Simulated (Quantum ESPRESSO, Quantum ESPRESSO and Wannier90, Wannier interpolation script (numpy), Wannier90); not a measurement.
## Berry curvature and Hall response of 2H VS2 monolayer

Wanted: a Wannier model of 2H VS2 monolayer with spin–orbit coupling, checked against the run, and its Hall response.

Program: Quantum ESPRESSO and Wannier90. Level of theory: PBE with U = 1.6 eV on V, plane waves, spinors with spin–orbit coupling; Wannier interpolation. Results are calculated unless marked as measured.

## Step 1: The structure

The cell holds 3 atoms: 1 V and 2 S. Cell: a = 3.287 Å, b = 3.287 Å, c = 16.340 Å, α = 90.0°, β = 90.0°, γ = 120.0°. own sheet built from covalent radii, 13 A of vacuum; start for a relaxation. Vacuum lies along c.

 

## Step 2: Coarse relaxation

The built sheet is only a guess, so atoms and in-plane cell are relaxed first, cheaply: no spin–orbit coupling and a coarse mesh. The height of the cell is held.

Input file relax.in:

```
&control
  calculation = 'vc-relax', prefix = 'w', outdir = './tmp', pseudo_dir = './pseudo', forc_conv_thr = 2e-03, etot_conv_thr = 1e-5, nstep = 45
/
&system
  ibrav = 0, nat = 3, ntyp = 2
  ecutwfc = 76
  occupations = 'smearing', smearing = 'fd', degauss = 0.003675
  nspin = 2
  starting_magnetization(1) = 0.231
/
&electrons
  conv_thr = 1e-09, mixing_beta = 0.4, electron_maxstep = 100
/
&ions
/
&cell
  cell_dofree = '2Dxy', press_conv_thr = 2.0
/
CELL_PARAMETERS angstrom
 3.2869200000 0.0000000000 0.0000000000
 -1.6434600000 2.8465560000 0.0000000000
 0.0000000000 0.0000000000 16.3400000000
ATOMIC_SPECIES
 V 1.0 V.upf
 S 1.0 S.upf
ATOMIC_POSITIONS crystal
 V 0.0000000000 0.0000000000 0.5000000000
 S 0.3333333300 0.6666666700 0.6022512800
 S 0.3333333300 0.6666666700 0.3977487200
K_POINTS automatic
 6 6 1 0 0 0
HUBBARD ortho-atomic
 U V-3d 1.6
```

Command:

```sh
> OMP_NUM_THREADS=1 mpirun -n 4 pw.x -nk 4 -in relax.in > relax.out
```

The program printed:

```text
[excerpt: banner, timings and solver notes left out]
Program PWSCF v.7.5 starts
     bravais-lattice index     =            0
     lattice parameter (alat)  =       6.2114  a.u.
     unit-cell volume          =    1031.7097 (a.u.)^3
     number of atoms/cell      =            3
     number of atomic types    =            2
     number of electrons       =        25.00
     number of Kohn-Sham states=           17
[...]
Called by h_psi:
                                        0.00s GPU  (    1998 calls)
     General routines
     Parallel routines
     Hubbard U routines
=------------------------------------------------------------------------------=
   JOB DONE.
=------------------------------------------------------------------------------=
=------------------------------------------------------------------------------=
   JOB DONE.
=------------------------------------------------------------------------------=
[key lines of the parts left out:]
!    total energy              =    -191.83468080 Ry
total magnetization       =     1.00 Bohr mag/cell
the Fermi energy is    -0.6515 ev
convergence has been achieved in  18 iterations
```

Elapsed: 3.3 min, on 4 MPI ranks of Arm Neoverse V2, shared host.

Over 10 geometries the lattice constant goes from 3.287 to 3.200 Å and the thickness between the outer atoms from 3.34 to 2.99 Å; the total force ends at 2.0e-4 eV/Å.

## Step 3: Relaxation

A finer mesh and a tighter force limit carry the relaxation on; a new start also renews the basis for the changed cell.

Input file relax.in:

```
&control
  calculation = 'vc-relax', prefix = 'w', outdir = './tmp', pseudo_dir = './pseudo', forc_conv_thr = 4e-04, etot_conv_thr = 1e-5, nstep = 45
/
&system
  ibrav = 0, nat = 3, ntyp = 2
  ecutwfc = 76
  occupations = 'smearing', smearing = 'fd', degauss = 0.003675
  nspin = 2
  starting_magnetization(1) = 0.231
/
&electrons
  conv_thr = 1e-09, mixing_beta = 0.4, electron_maxstep = 100
/
&ions
/
&cell
  cell_dofree = '2Dxy', press_conv_thr = 0.5
/
CELL_PARAMETERS angstrom
 3.1998450597 0.0000000000 0.0000000000
 -1.5999225299 2.7711471099 0.0000000000
 0.0000000000 0.0000000000 16.3400000000
ATOMIC_SPECIES
 V 1.0 V.upf
 S 1.0 S.upf
ATOMIC_POSITIONS crystal
 V -0.0000000000 -0.0000000000 0.5000000000
 S 0.3333333333 0.6666666667 0.5913619690
 S 0.3333333333 0.6666666667 0.4086380310
K_POINTS automatic
 8 8 1 0 0 0
HUBBARD ortho-atomic
 U V-3d 1.6
```

The program printed:

```text
[excerpt: banner, timings and solver notes left out]
[banner, memory and clock lines left out]
     bravais-lattice index     =            0
     lattice parameter (alat)  =       6.0468  a.u.
     unit-cell volume          =     977.7711 (a.u.)^3
     number of atoms/cell      =            3
     number of atomic types    =            2
     number of electrons       =        25.00
[...]
total   stress  (Ry/bohr**3)                   (kbar)     P=       -0.47
  -0.00000304  -0.00000000   0.00000000           -0.45       -0.00        0.00
  -0.00000000  -0.00000304   0.00000000           -0.00       -0.45        0.00
   0.00000000   0.00000000  -0.00000356            0.00        0.00       -0.52
     XML data file, charge density, pseudopotentials, collected wavefunctions
                                        0.00s GPU  (     658 calls)
     Hubbard U routines
     Hubbard U routines
[key lines of the parts left out:]
!    total energy              =    -191.83487484 Ry
total magnetization       =     1.00 Bohr mag/cell
the Fermi energy is    -0.6166 ev
convergence has been achieved in  16 iterations
```

Elapsed: 64 s, on 4 MPI ranks.

Over 2 geometries the lattice constant goes from 3.200 to 3.200 Å and the thickness between the outer atoms from 2.99 to 2.99 Å; the total force ends at 0.0011 eV/Å.

## Step 4: The state with spin–orbit coupling

Without spin–orbit coupling the anomalous Hall conductivity of a collinear magnet vanishes, so the run uses two-component states. It also sets the energy scale for the windows of the Wannier step. With the coupling on, the direction of the moments lowers the symmetry and decides which components may be finite.

Starting order: parallel moments, majority spin along (0.00, 0.00, 1.00).

Input file scf.in:

```
&control
  calculation = 'scf', prefix = 'w', outdir = './tmp', pseudo_dir = './pseudo'
/
&system
  ibrav = 0, nat = 3, ntyp = 2
  ecutwfc = 71
  occupations = 'smearing', smearing = 'fd', degauss = 0.003675
  nbnd = 39
  noncolin = .true., lspinorb = .true.
  starting_magnetization(1) = 0.231, angle1(1) = 0.0000, angle2(1) = 0.0000
/
&electrons
  conv_thr = 1e-09, mixing_beta = 0.4, mixing_mode = 'plain', electron_maxstep = 100
/
CELL_PARAMETERS angstrom
 3.19955788 0.00000000 0.00000000
 -1.59977894 2.77089840 0.00000000
 0.00000000 0.00000000 16.34000000
ATOMIC_SPECIES
 V 1.0 V.upf
 S 1.0 S.upf
ATOMIC_POSITIONS crystal
 V 0.00000000 0.00000000 0.50000000
 S 0.33333333 0.66666667 0.59136087
 S 0.33333333 0.66666667 0.40863913
K_POINTS automatic
 8 8 1 0 0 0
HUBBARD ortho-atomic
 U V-3d 1.6
```

Command:

```sh
> OMP_NUM_THREADS=1 mpirun -n 4 pw.x -nk 4 -in scf.in > scf.out
```

The program printed:

```text
[excerpt: banner, timings and solver notes left out]
[banner, memory and clock lines left out]
     bravais-lattice index     =            0
     lattice parameter (alat)  =       6.0463  a.u.
     unit-cell volume          =     977.5956 (a.u.)^3
     number of atoms/cell      =            3
     number of atomic types    =            2
     number of electrons       =        25.00
     number of Kohn-Sham states=           39
     kinetic-energy cutoff     =      71.0000  Ry
     charge density cutoff     =     284.0000  Ry
     scf convergence threshold =      1.0E-09
     mixing beta               =       0.4000
     number of iterations used =            8  plain     mixing
     Exchange-correlation= PBE
                           (   1   4   3   4   0   0   0)
     Noncollinear calculation with spin-orbit
     Hubbard projectors: ortho-atomic
     Hubbard parameters of DFT+U (Dudarev formulation) in eV:
     U(V-3d) =  1.6000
     Internal variables: lda_plus_u =T, lda_plus_u_kind = 0
     Internal variables: orbital_resolved =F, hub_pot_fix =F, apply_U = F
     celldm(1)=   6.046288  celldm(2)=   0.000000  celldm(3)=   0.000000
     celldm(4)=   0.000000  celldm(5)=   0.000000  celldm(6)=   0.000000
     crystal axes: (cart. coord. in units of alat)
               a(1) = (   1.000000   0.000000   0.000000 )
               a(2) = (  -0.500000   0.866025   0.000000 )
               a(3) = (   0.000000   0.000000   5.106956 )
     reciprocal axes: (cart. coord. in units 2 pi/alat)
               b(1) = (  1.000000  0.577350 -0.000000 )
               b(2) = (  0.000000  1.154701  0.000000 )
               b(3) = (  0.000000 -0.000000  0.195811 )
     PseudoPot. # 1 for V  read from file:
     ./pseudo/V.upf
     Pseudo is Norm-conserving + core correction, Zval = 13.0
     Generated using ONCVPSP code by D. R. Hamann
     PseudoPot. # 2 for S  read from file:
     ./pseudo/S.upf
     Pseudo is Norm-conserving + core correction, Zval =  6.0
     Generated using ONCVPSP code by D. R. Hamann
     atomic species   valence    mass     pseudopotential
     V                13.00     1.00000     V ( 1.00)
     S                 6.00     1.00000     S ( 1.00)
     12 Sym. Ops. (no inversion) found
   Cartesian axes
     site n.     atom                  positions (alat units)
         1        V      tau(   1) = (   0.0000000   0.0000000   2.5534778  )
[... cut ...]
          k =-0.1250 0.3608 0.0000 (  9882 PWs)   bands (ev):
   -65.7687 -64.5626 -40.0596 -39.6571 -39.4124 -38.5705 -38.2360 -38.1858
   -13.5460 -13.4605 -12.6630 -12.5323  -5.3842  -5.0477  -4.5289  -4.3317
    -4.2317  -4.1494  -3.2217  -2.9950  -2.6470  -2.3544  -1.7230  -1.7071
    -1.5990   0.1052   0.4528   0.5457   1.4786   1.7966   2.0624   2.2879
     2.5062   2.9886   6.2866   6.4330   6.9570   6.9845   7.3179
          k =-0.1250 0.5052 0.0000 (  9904 PWs)   bands (ev):
   -65.7653 -64.5589 -40.0798 -39.6548 -39.4310 -38.5874 -38.2306 -38.2073
   -13.0104 -12.9194 -12.3108 -12.1804  -6.0159  -5.8355  -5.0561  -5.0096
    -4.3665  -4.0770  -3.3612  -3.1839  -2.7215  -2.5869  -2.0257  -1.8943
    -1.4251   0.0974   0.1294   0.5815   1.9384   2.0040   2.3294   2.5278
     2.5308   3.0563   5.2309   5.5930   7.6951   7.8775   7.9333
          k =-0.2500 0.4330 0.0000 (  9900 PWs)   bands (ev):
   -65.7653 -64.5592 -40.0799 -39.6545 -39.4307 -38.5833 -38.2308 -38.2118
   -13.0269 -12.9409 -12.3140 -12.1829  -5.5984  -5.3693  -4.9076  -4.7940
    -4.1913  -4.0157  -3.6504  -3.5435  -3.4783  -3.4660  -1.9728  -1.8507
    -1.4036   0.0783   0.2736   0.7300   1.5904   2.1201   2.1625   2.1868
     2.5949   3.1596   5.7873   6.2148   7.3075   7.5379   8.3313
          k =-0.2500 0.5774 0.0000 (  9876 PWs)   bands (ev):
   -65.7638 -64.5577 -40.0881 -39.6534 -39.4385 -38.5880 -38.2286 -38.2230
   -12.7853 -12.7005 -12.1511 -12.0191  -5.5472  -5.3953  -5.2254  -5.0967
    -4.4021  -4.1533  -3.9427  -3.8145  -3.6086  -3.5793  -2.1788  -1.9747
    -1.1568  -0.2334   0.4810   1.0244   1.6794   1.9869   2.2347   2.4746
     2.6296   3.2186   5.2684   5.6803   6.9950   7.2378   8.6663
     the Fermi energy is    -0.6127 ev
!    total energy              =    -191.81488208 Ry
     estimated scf accuracy    <          8.0E-11 Ry
     smearing contrib. (-TS)   =      -0.00000337 Ry
     internal energy E=F+TS    =    -191.81487871 Ry
     The total energy is F=E-TS. E is the sum of the following terms:
     one-electron contribution =    -796.14937777 Ry
     hartree contribution      =     398.74678295 Ry
     xc contribution           =     -35.56981970 Ry
     ewald contribution        =     241.03386645 Ry
     Hubbard energy            =       0.12366937 Ry
     total magnetization       =     0.00     0.00     1.00 Bohr mag/cell
     absolute magnetization    =     1.57 Bohr mag/cell
     convergence has been achieved in  14 iterations
     XML data file, charge density, pseudopotentials, collected wavefunctions
                                        0.00s GPU  (     299 calls)
     Hubbard U routines
Note: The following floating-point exceptions are signalling: IEEE_UNDERFLOW_FLAG
Note: The following floating-point exceptions are signalling: IEEE_UNDERFLOW_FLAG
Note: The following floating-point exceptions are signalling: IEEE_UNDERFLOW_FLAG
Note: The following floating-point exceptions are signalling: IEEE_UNDERFLOW_FLAG
Note: The following floating-point exceptions are signalling: IEEE_UNDERFLOW_FLAG
Note: The following floating-point exceptions are signalling: IEEE_UNDERFLOW_FLAG
Note: The following floating-point exceptions are signalling: IEEE_UNDERFLOW_FLAG
```

Run time: 96 s. Hardware: 4 MPI ranks.

This step gave:

```yaml
fermi_energy: -0.6127 eV
magnetization: 0, 0, 1 μB
absolute_magnetization: 1.57 μB
```

Spin moment in the sphere by atom:

```csv
atom,x (μB),y (μB),z (μB),size
V1,0.00,0.00,1.03,1.03
S2,0.00,0.00,-0.11,0.11
S3,0.00,0.00,-0.11,0.11
```

The run ends ferromagnetic, in the typed pattern.

## Step 5: Reference path

A path that lies mostly off the mesh serves as the test of the interpolation.

Input file bands.in:

```
&control
  calculation = 'bands', prefix = 'w', outdir = './tmp', pseudo_dir = './pseudo', verbosity = 'low'
/
&system
  ibrav = 0, nat = 3, ntyp = 2
  ecutwfc = 71
  occupations = 'smearing', smearing = 'fd', degauss = 0.003675
  nbnd = 39
  noncolin = .true., lspinorb = .true.
  starting_magnetization(1) = 0.231, angle1(1) = 0.0000, angle2(1) = 0.0000
/
&electrons
  conv_thr = 1e-09, mixing_beta = 0.4, mixing_mode = 'plain', electron_maxstep = 100, diago_full_acc = .true.
/
CELL_PARAMETERS angstrom
 3.19955788 0.00000000 0.00000000
 -1.59977894 2.77089840 0.00000000
 0.00000000 0.00000000 16.34000000
ATOMIC_SPECIES
 V 1.0 V.upf
 S 1.0 S.upf
ATOMIC_POSITIONS crystal
 V 0.00000000 0.00000000 0.50000000
 S 0.33333333 0.66666667 0.59136087
 S 0.33333333 0.66666667 0.40863913
K_POINTS crystal_b
4
 0.00000000 0.00000000 0.00000000 10
 0.50000000 0.00000000 0.00000000 10
 0.33333333 0.33333333 0.00000000 10
 0.00000000 0.00000000 0.00000000 10
HUBBARD ortho-atomic
 U V-3d 1.6
```

Command:

```sh
> OMP_NUM_THREADS=1 mpirun -n 4 pw.x -nk 4 -in bands.in > bands.out
```

The program printed:

```text
[excerpt: banner, timings and solver notes left out]
[banner, memory and clock lines left out]
     bravais-lattice index     =            0
     lattice parameter (alat)  =       6.0463  a.u.
     unit-cell volume          =     977.5956 (a.u.)^3
     number of atoms/cell      =            3
     number of atomic types    =            2
     number of electrons       =        25.00
     number of Kohn-Sham states=           39
     kinetic-energy cutoff     =      71.0000  Ry
     charge density cutoff     =     284.0000  Ry
     Exchange-correlation= PBE
[...]
0.00s GPU  (     577 calls)
     Hubbard U routines
Note: The following floating-point exceptions are signalling: IEEE_UNDERFLOW_FLAG
Note: The following floating-point exceptions are signalling: IEEE_UNDERFLOW_FLAG
Note: The following floating-point exceptions are signalling: IEEE_UNDERFLOW_FLAG
Note: The following floating-point exceptions are signalling: IEEE_UNDERFLOW_FLAG
Note: The following floating-point exceptions are signalling: IEEE_UNDERFLOW_FLAG
Note: The following floating-point exceptions are signalling: IEEE_UNDERFLOW_FLAG
Note: The following floating-point exceptions are signalling: IEEE_UNDERFLOW_FLAG
```

Run time: 2.3 min. Hardware: 4 MPI ranks.

## Step 6: States on the Wannier mesh

This interface needs every point of a uniform mesh, without symmetry, and many empty states for the outer window.

Input file nscf.in:

```
&control
  calculation = 'nscf', prefix = 'w', outdir = './tmp', pseudo_dir = './pseudo', verbosity = 'low'
/
&system
  ibrav = 0, nat = 3, ntyp = 2
  ecutwfc = 71
  occupations = 'smearing', smearing = 'fd', degauss = 0.003675
  nbnd = 102
  noncolin = .true., lspinorb = .true.
  starting_magnetization(1) = 0.231, angle1(1) = 0.0000, angle2(1) = 0.0000
  nosym = .true., noinv = .true.
/
&electrons
  conv_thr = 1e-09, mixing_beta = 0.4, mixing_mode = 'plain', electron_maxstep = 100, diago_full_acc = .true.
/
CELL_PARAMETERS angstrom
 3.19955788 0.00000000 0.00000000
 -1.59977894 2.77089840 0.00000000
 0.00000000 0.00000000 16.34000000
ATOMIC_SPECIES
 V 1.0 V.upf
 S 1.0 S.upf
ATOMIC_POSITIONS crystal
 V 0.00000000 0.00000000 0.50000000
 S 0.33333333 0.66666667 0.59136087
 S 0.33333333 0.66666667 0.40863913
K_POINTS crystal
25
 0.0000000000 0.0000000000 0.0000000000 0.04000000
 0.0000000000 0.2000000000 0.0000000000 0.04000000
 0.0000000000 0.4000000000 0.0000000000 0.04000000
 ... (the rest of the uniform mesh)
HUBBARD ortho-atomic
 U V-3d 1.6
```

Command:

```sh
> OMP_NUM_THREADS=1 mpirun -n 4 pw.x -nk 4 -in nscf.in > nscf.out
```

The program printed:

```text
[excerpt: banner, timings and solver notes left out]
[banner, memory and clock lines left out]
     bravais-lattice index     =            0
     lattice parameter (alat)  =       6.0463  a.u.
     unit-cell volume          =     977.5956 (a.u.)^3
     number of atoms/cell      =            3
     number of atomic types    =            2
     number of electrons       =        25.00
     number of Kohn-Sham states=          102
     kinetic-energy cutoff     =      71.0000  Ry
     charge density cutoff     =     284.0000  Ry
[...]
Hubbard U routines
Note: The following floating-point exceptions are signalling: IEEE_UNDERFLOW_FLAG
Note: The following floating-point exceptions are signalling: IEEE_UNDERFLOW_FLAG
Note: The following floating-point exceptions are signalling: IEEE_UNDERFLOW_FLAG
Note: The following floating-point exceptions are signalling: IEEE_UNDERFLOW_FLAG
Note: The following floating-point exceptions are signalling: IEEE_UNDERFLOW_FLAG
Note: The following floating-point exceptions are signalling: IEEE_UNDERFLOW_FLAG
Note: The following floating-point exceptions are signalling: IEEE_UNDERFLOW_FLAG
[key lines of the parts left out:]
the Fermi energy is    -0.5869 ev
```

Elapsed: 6.3 min, on 4 MPI ranks.

## Step 7: Overlaps, projections and spin matrices

Overlaps between neighbouring points give spreads and the position operator; the spin matrices serve the spin current.

Input file pw2wan.in:

```
&inputpp
  outdir = './tmp', prefix = 'w', seedname = 'w'
  write_mmn = .true., write_amn = .true., write_spn = .true., spn_formatted = .true.
/
```

Command:

```sh
> OMP_NUM_THREADS=1 mpirun -n 4 pw2wannier90.x -in pw2wan.in > pw2wannier90.out
```

The program printed:

```text
[excerpt: banner, timings and solver notes left out]
[banner, memory and clock lines left out]
     Reading nscf_save data
     ./tmp/w.save/
     IMPORTANT: XC functional enforced from input :
     Exchange-correlation= PBE
                           (   1   4   3   4   0   0   0)
     Any further DFT definition will be discarded
     Please, verify this is what you really want
     Reading collected, re-writing distributed wavefunctions
      Spin CASE ( non-collinear )
  Wannier mode is: standalone
  -----------------
  *** Reading nnkp
  -----------------
[...]
0.000000    0.000000    2.553478  2  1  1    1.000000
[... cut ...]
  *** Compute  A projections
  Number of local k points =       25
  AMN calculated
  ---------------
  *** Compute  M
  ---------------
  Number of local k points =       25
  MMN calculated
  ------------------
  *** Compute  Spin
  ------------------
  Number of local k points =       25
  SPIN calculated
  *** Orbital terms are not computed
  *** SHC terms are not computed
  ----------------
  *** Write bands
  ----------------
  *** Plot info is not printed
  *** Parity info is not printed
  ------------
  *** Stop pp
  ------------
     Internal routines:
     Internal routines:
```

Run time: 42 s. Hardware: 4 MPI ranks; 2.8 min of CPU time.

[end of part 1 of 3]

[Logs and program files are shortened in this print: banners, set-up blocks, solver, clock and traceback lines can be left out without a mark of their own.]

[Logs are printed without paths, hosts, clocks, repeated set-up lines and the standing remarks that a program may print on its own settings, such as how far it seeks lower states.]

[Hosts, paths, dates, database ids (printed as entryN), source tags and the programs' standing remarks are cut or masked in the printed files.]

[Where a cell is said to come from a database of computed structures, the database is the Materials Project.]

[Lattice constants of own cells that a recipe calls measured were typed without a cited source.]
